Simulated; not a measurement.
**Hf(0001) / 1 layer Zr(0001) / Hf(0001): conductance against the plane-wave cutoff**

A convergence study of Hf(0001) / 1 layer Zr(0001) / Hf(0001) over the plane-wave cutoff.

Calculated with an electronic-structure code; plane-wave DFT, PBE, PAW files; ballistic transport by layer matching (Landauer), zero bias.

This is a report of a sequence of runs, with most program output left out.

### 1. The starting structure

The cell holds 10 atoms: 9 Hf and 1 Zr. Cell: a = 3.197 Å, b = 3.197 Å, c = 25.391 Å, α = 90.0°, β = 90.0°, γ = 120.0°. It derives from Hf and Zr. Regions: lead, 9 atoms (9 Hf); films, 1 atom (1 Zr). The structure is stacked along c, and the current runs across the ab planes.

Structure file:

```cif
data_structure
_symmetry_space_group_name_H-M 'P 1'
_symmetry_Int_Tables_number 1
_cell_length_a 3.1967
_cell_length_b 3.1967
_cell_length_c 25.3908
_cell_angle_alpha 90.000
_cell_angle_beta 90.000
_cell_angle_gamma 120.000
_cell_volume 224.70
loop_
_atom_site_label
_atom_site_type_symbol
_atom_site_fract_x
_atom_site_fract_y
_atom_site_fract_z
_atom_site_occupancy
Hf1 Hf 0.33333 0.66667 0.04980 1
Hf2 Hf 0.66667 0.33333 0.14940 1
Hf3 Hf 0.33333 0.66667 0.24900 1
Hf4 Hf 0.66667 0.33333 0.34860 1
Zr5 Zr 0.33333 0.66667 0.45020 1
Hf6 Hf 0.66667 0.33333 0.55180 1
Hf7 Hf 0.33333 0.66667 0.65140 1
Hf8 Hf 0.66667 0.33333 0.75100 1
Hf9 Hf 0.33333 0.66667 0.85060 1
Hf10 Hf 0.66667 0.33333 0.95020 1
```

### 2. Rung 1

This rung of a ladder sets the plane-wave cutoff to 150 eV, coarser than advised. Energies from -0.27 to 0.27 eV in steps of 0.036 eV cover the slope of the Fermi function at 300 K, so the program can form a conductance.

Input file input.yaml:

```yaml
crystal:
  lattice:
    - [3.1967, 0.0, 0.0]
    - [-1.59835, 2.7684234083, 0.0]
    - [0.0, 0.0, 25.3907502685]
  atoms:
    - { symbol: Hf, position: [0.3333333333, 0.6666666667, 0.0497996312] }
    - { symbol: Hf, position: [0.6666666667, 0.3333333333, 0.1493988937] }
    - { symbol: Hf, position: [0.3333333333, 0.6666666667, 0.2489981561] }
    - { symbol: Hf, position: [0.6666666667, 0.3333333333, 0.3485974186] }
    - { symbol: Zr, position: [0.3333333333, 0.6666666667, 0.4502003688] }
    - { symbol: Hf, position: [0.6666666667, 0.3333333333, 0.5518033189] }
    - { symbol: Hf, position: [0.3333333333, 0.6666666667, 0.6514025814] }
    - { symbol: Hf, position: [0.6666666667, 0.3333333333, 0.7510018439] }
    - { symbol: Hf, position: [0.3333333333, 0.6666666667, 0.8506011063] }
    - { symbol: Hf, position: [0.6666666667, 0.3333333333, 0.9502003688] }
kpoints:
  mp_grid: { grid: [11, 11, 2] }
hamiltonian:
  xc: pbe
scf:
  occupations: { method: fermi_dirac, width: 0.1 }
output:
  transmission:
    leads: [[0, 2]]
    kmesh: [18, 18]
    e_range: [-0.27, 0.27]
    de: 0.036
basis:
  ecutwfc: 150
```

Launch:

```sh
$ dft run input.yaml --threads 4 --pin off --max-ram 8192MiB --backend cpu --events-out ev --progress --plain --runs-dir out
```

The job ended after 24 s (4 threads of Arm Neoverse V2, shared host; peak memory 0.63 GiB; 76 s of CPU time).

The run finished; it serves as a test, and its numbers are not taken as the result.

### 3. Rung 2

This rung of a ladder sets the plane-wave cutoff to 200 eV, coarser than advised.

Changes to input.yaml since step 2:

```diff
@@ -29,2 +29,2 @@
 basis:
-  ecutwfc: 150
+  ecutwfc: 200
```

Elapsed: 29 s, on 4 threads; peak memory 0.73 GiB; 84 s of CPU time.

The run finished; it serves as a test, and its numbers are not taken as the result.

### 4. Rung 3

This rung of a ladder sets the plane-wave cutoff to 250 eV, coarser than advised.

Changes to input.yaml since step 3:

```diff
@@ -29,2 +29,2 @@
 basis:
-  ecutwfc: 200
+  ecutwfc: 250
```

The job ended after 33 s (4 threads; peak memory 0.86 GiB).

The run finished; it serves as a test, and its numbers are not taken as the result.

### 5. Rung 4

This rung of a ladder sets the plane-wave cutoff to 300 eV, coarser than advised.

Changes to input.yaml since step 4:

```diff
@@ -29,2 +29,2 @@
 basis:
-  ecutwfc: 250
+  ecutwfc: 300
```

Elapsed: 40 s, on 4 threads; peak memory 1 GiB.

The run finished; it serves as a test, and its numbers are not taken as the result.

### 6. Rung 5

This rung of a ladder sets the plane-wave cutoff to 360 eV, coarser than advised.

Changes to input.yaml since step 5:

```diff
@@ -29,2 +29,2 @@
 basis:
-  ecutwfc: 300
+  ecutwfc: 360
```

Elapsed: 54 s, on 4 threads; peak memory 1.2 GiB; 3 min of CPU time.

The run finished; it serves as a test, and its numbers are not taken as the result.

### 7. Rung 6

This rung of a ladder sets the plane-wave cutoff to 420 eV.

Changes to input.yaml since step 6:

```diff
@@ -29,2 +29,2 @@
 basis:
-  ecutwfc: 360
+  ecutwfc: 420
```

It took 58 s on 4 threads; peak memory 1.4 GiB.

This step gave:

| Quantity | Value |
| --- | --- |
| free energy | -145676.2321 eV |
| energy at zero smearing | -145676.0865 eV |
| Fermi energy | 19.27 eV |
| cell area | 8.850 Å² |
| step of the lead's potential | 5.1 meV |
| ballistic conductance of the lead | 5.72e14 S/m² |
| estimated errors of the lead's conductance | 0, 12.4, 2.4 % (band edges, k-mesh, distance from neutral) |
| lead conductance per cell | 0.6529 G₀ |
| conductance of the junction | 5.13e14 S/m² |
| junction conductance per cell | 0.5858 G₀ |
| estimated errors of the junction's conductance | 0.6, 0.9, 12.8, 2.4, 2.2 % (energy step, band edges, k-mesh, leads' steps, distance from neutral) |
| area resistance that the stack adds (contact term taken off, spin by spin) | 0.2007 fΩ m² |

Per spin. The transmission, zone mean by energy, zero at the Fermi level:

| energy (eV) | transmission, zone mean |
| --- | --- |
| -0.270 | 0.426 |
| -0.234 | 0.481 |
| -0.198 | 0.555 |
| -0.162 | 0.603 |
| -0.126 | 0.633 |
| -0.090 | 0.609 |
| -0.054 | 0.540 |
| -0.018 | 0.565 |
| 0.018 | 0.584 |
| 0.054 | 0.618 |
| 0.090 | 0.617 |
| 0.126 | 0.663 |
| 0.162 | 0.728 |
| 0.198 | 0.678 |
| 0.234 | 0.728 |
| 0.270 | 0.789 |

The lead's potential steps by 5.1 meV from period to period, small in itself. The program estimates the junction's conductance to 13 % from the k-mesh, 2.2 % from the leads' distance from neutral and 2.4 % from their steps.

### 8. Rung 7

This rung of a ladder sets the plane-wave cutoff to 500 eV.

Changes to input.yaml since step 7:

```diff
@@ -29,2 +29,2 @@
 basis:
-  ecutwfc: 420
+  ecutwfc: 500
```

The job ended after 77 s (4 threads; peak memory 1.7 GiB; 4.7 min of CPU time).

Numbers from this step:

- free energy: -145676.2414 eV
- energy at zero smearing: -145676.0958 eV
- junction conductance per cell: 0.5857 G₀
- estimated errors of the junction's conductance: 0.4, 0.8, 12.8, 2.4, 2.2 % (energy step, band edges, k-mesh, leads' steps, distance from neutral)
- area resistance that the stack adds (contact term taken off, spin by spin): 0.2009 fΩ m²

Per spin. The transmission, zone mean by energy, zero at the Fermi level:

| energy (eV) | transmission, zone mean |
| --- | --- |
| -0.270 | 0.425 |
| -0.234 | 0.481 |
| -0.198 | 0.555 |
| -0.162 | 0.603 |
| -0.126 | 0.633 |
| -0.090 | 0.609 |
| -0.054 | 0.540 |
| -0.018 | 0.565 |
| 0.018 | 0.584 |
| 0.054 | 0.618 |
| 0.090 | 0.616 |
| 0.126 | 0.663 |
| 0.162 | 0.728 |
| 0.198 | 0.677 |
| 0.234 | 0.727 |
| 0.270 | 0.789 |

The conductance of the junction is 5.1e14 S/m², 0.0097 % under the 5.1e14 S/m² of the last finished run, within the error estimates, leads' steps apart, of 13 and 13 %.

### 9. Rung 8

This rung of a ladder sets the plane-wave cutoff to 600 eV.

Changes to input.yaml since step 8:

```diff
@@ -29,2 +29,2 @@
 basis:
-  ecutwfc: 500
+  ecutwfc: 600
```

Run time: 1.9 min. Hardware: 4 threads; peak memory 2.2 GiB.

This step gave:

```yaml
free_energy: -145676.2432 eV
energy_at_zero_smearing: -145676.0976 eV
estimated_errors_of_the_junction_s_conductance: 0.4, 0, 12.8, 2.4, 2.2 % (energy step, band edges, k-mesh, leads' steps, distance from neutral)
```

Per spin. Table of transmission, zone mean by energy, zero at the Fermi level:

(Unchanged from step 8.)

The conductance of the junction is 5.1e14 S/m², 0 % under the 5.1e14 S/m² of the last finished run, within the error estimates, leads' steps apart, of 13 and 13 %.

### 10. Cost and result by level

Times are for 4 threads of Arm Neoverse V2, shared host. The runs compared:

| no. | rung (eV) | conductance of the junction (S/m²) | area resistance that the stack adds (contact term taken off, spin by spin) (fΩ m²) | time | memory (GiB) |
| --- | --- | --- | --- | --- | --- |
| 1 | 420 | 5.13e14 | 0.2007 | 58 s | 1.4 |
| 2 | 500 | 5.13e14 | 0.2009 | 77 s | 1.7 |
| 3 | 600 | 5.13e14 | 0.2009 | 1.9 min | 2.2 |

The runs together. The transmission, zone mean, 420 = 500 = 600 by energy, zero at the Fermi level:

| energy (eV) | transmission, zone mean, 420 = 500 = 600 |
| --- | --- |
| -0.270 | 0.426 |
| -0.234 | 0.481 |
| -0.198 | 0.555 |
| -0.162 | 0.603 |
| -0.126 | 0.633 |
| -0.090 | 0.609 |
| -0.054 | 0.540 |
| -0.018 | 0.565 |
| 0.018 | 0.584 |
| 0.054 | 0.618 |
| 0.090 | 0.617 |
| 0.126 | 0.663 |
| 0.162 | 0.728 |
| 0.198 | 0.678 |
| 0.234 | 0.728 |
| 0.270 | 0.789 |

### 11. Summary of results

* conductance, plane-wave cutoff 420: 0.5129×10¹⁵ S/m²
* conductance, plane-wave cutoff 500: 0.5128×10¹⁵ S/m²
* conductance, plane-wave cutoff 600: 0.5128×10¹⁵ S/m²

In words: Over the ladder the conductance spans 83 %. Distance from the last rung (600, 1.9 min): 150: 83 % in 24 s; 200: 8.0 % in 29 s; 250: 0.55 % in 33 s; 300: 0.12 % in 40 s; 360: 0.039 % in 54 s; 420: 0.0098 % in 58 s; 500: 0 % in 77 s. From 250 on, every rung lies within 2 % of the last, at 30 % of its time. That rung is coarser than advised, so other results of it aren't to be trusted. The area resistance, a difference of two terms and so more sensitive, spans 0.201 to 0.201 fΩ m² over the rungs at advised settings. The last rung is a reference, not a proven limit, and errors from the settings that all rungs share don't show in this ladder. Spin-orbit coupling is left out, which matters for Hf. Among the rungs at advised settings, the program's error estimate for the conductance, leads' steps apart, is near 13 %. Zr(0001) is compressed by 1.1 % in plane to fit Hf(0001).

[Logs are printed without paths, hosts, clocks, repeated set-up lines and the standing remarks that a program may print on its own settings, such as how far it seeks lower states.]

[Hosts, paths, dates, database ids (printed as entryN), source tags and the programs' standing remarks are cut or masked in the printed files.]
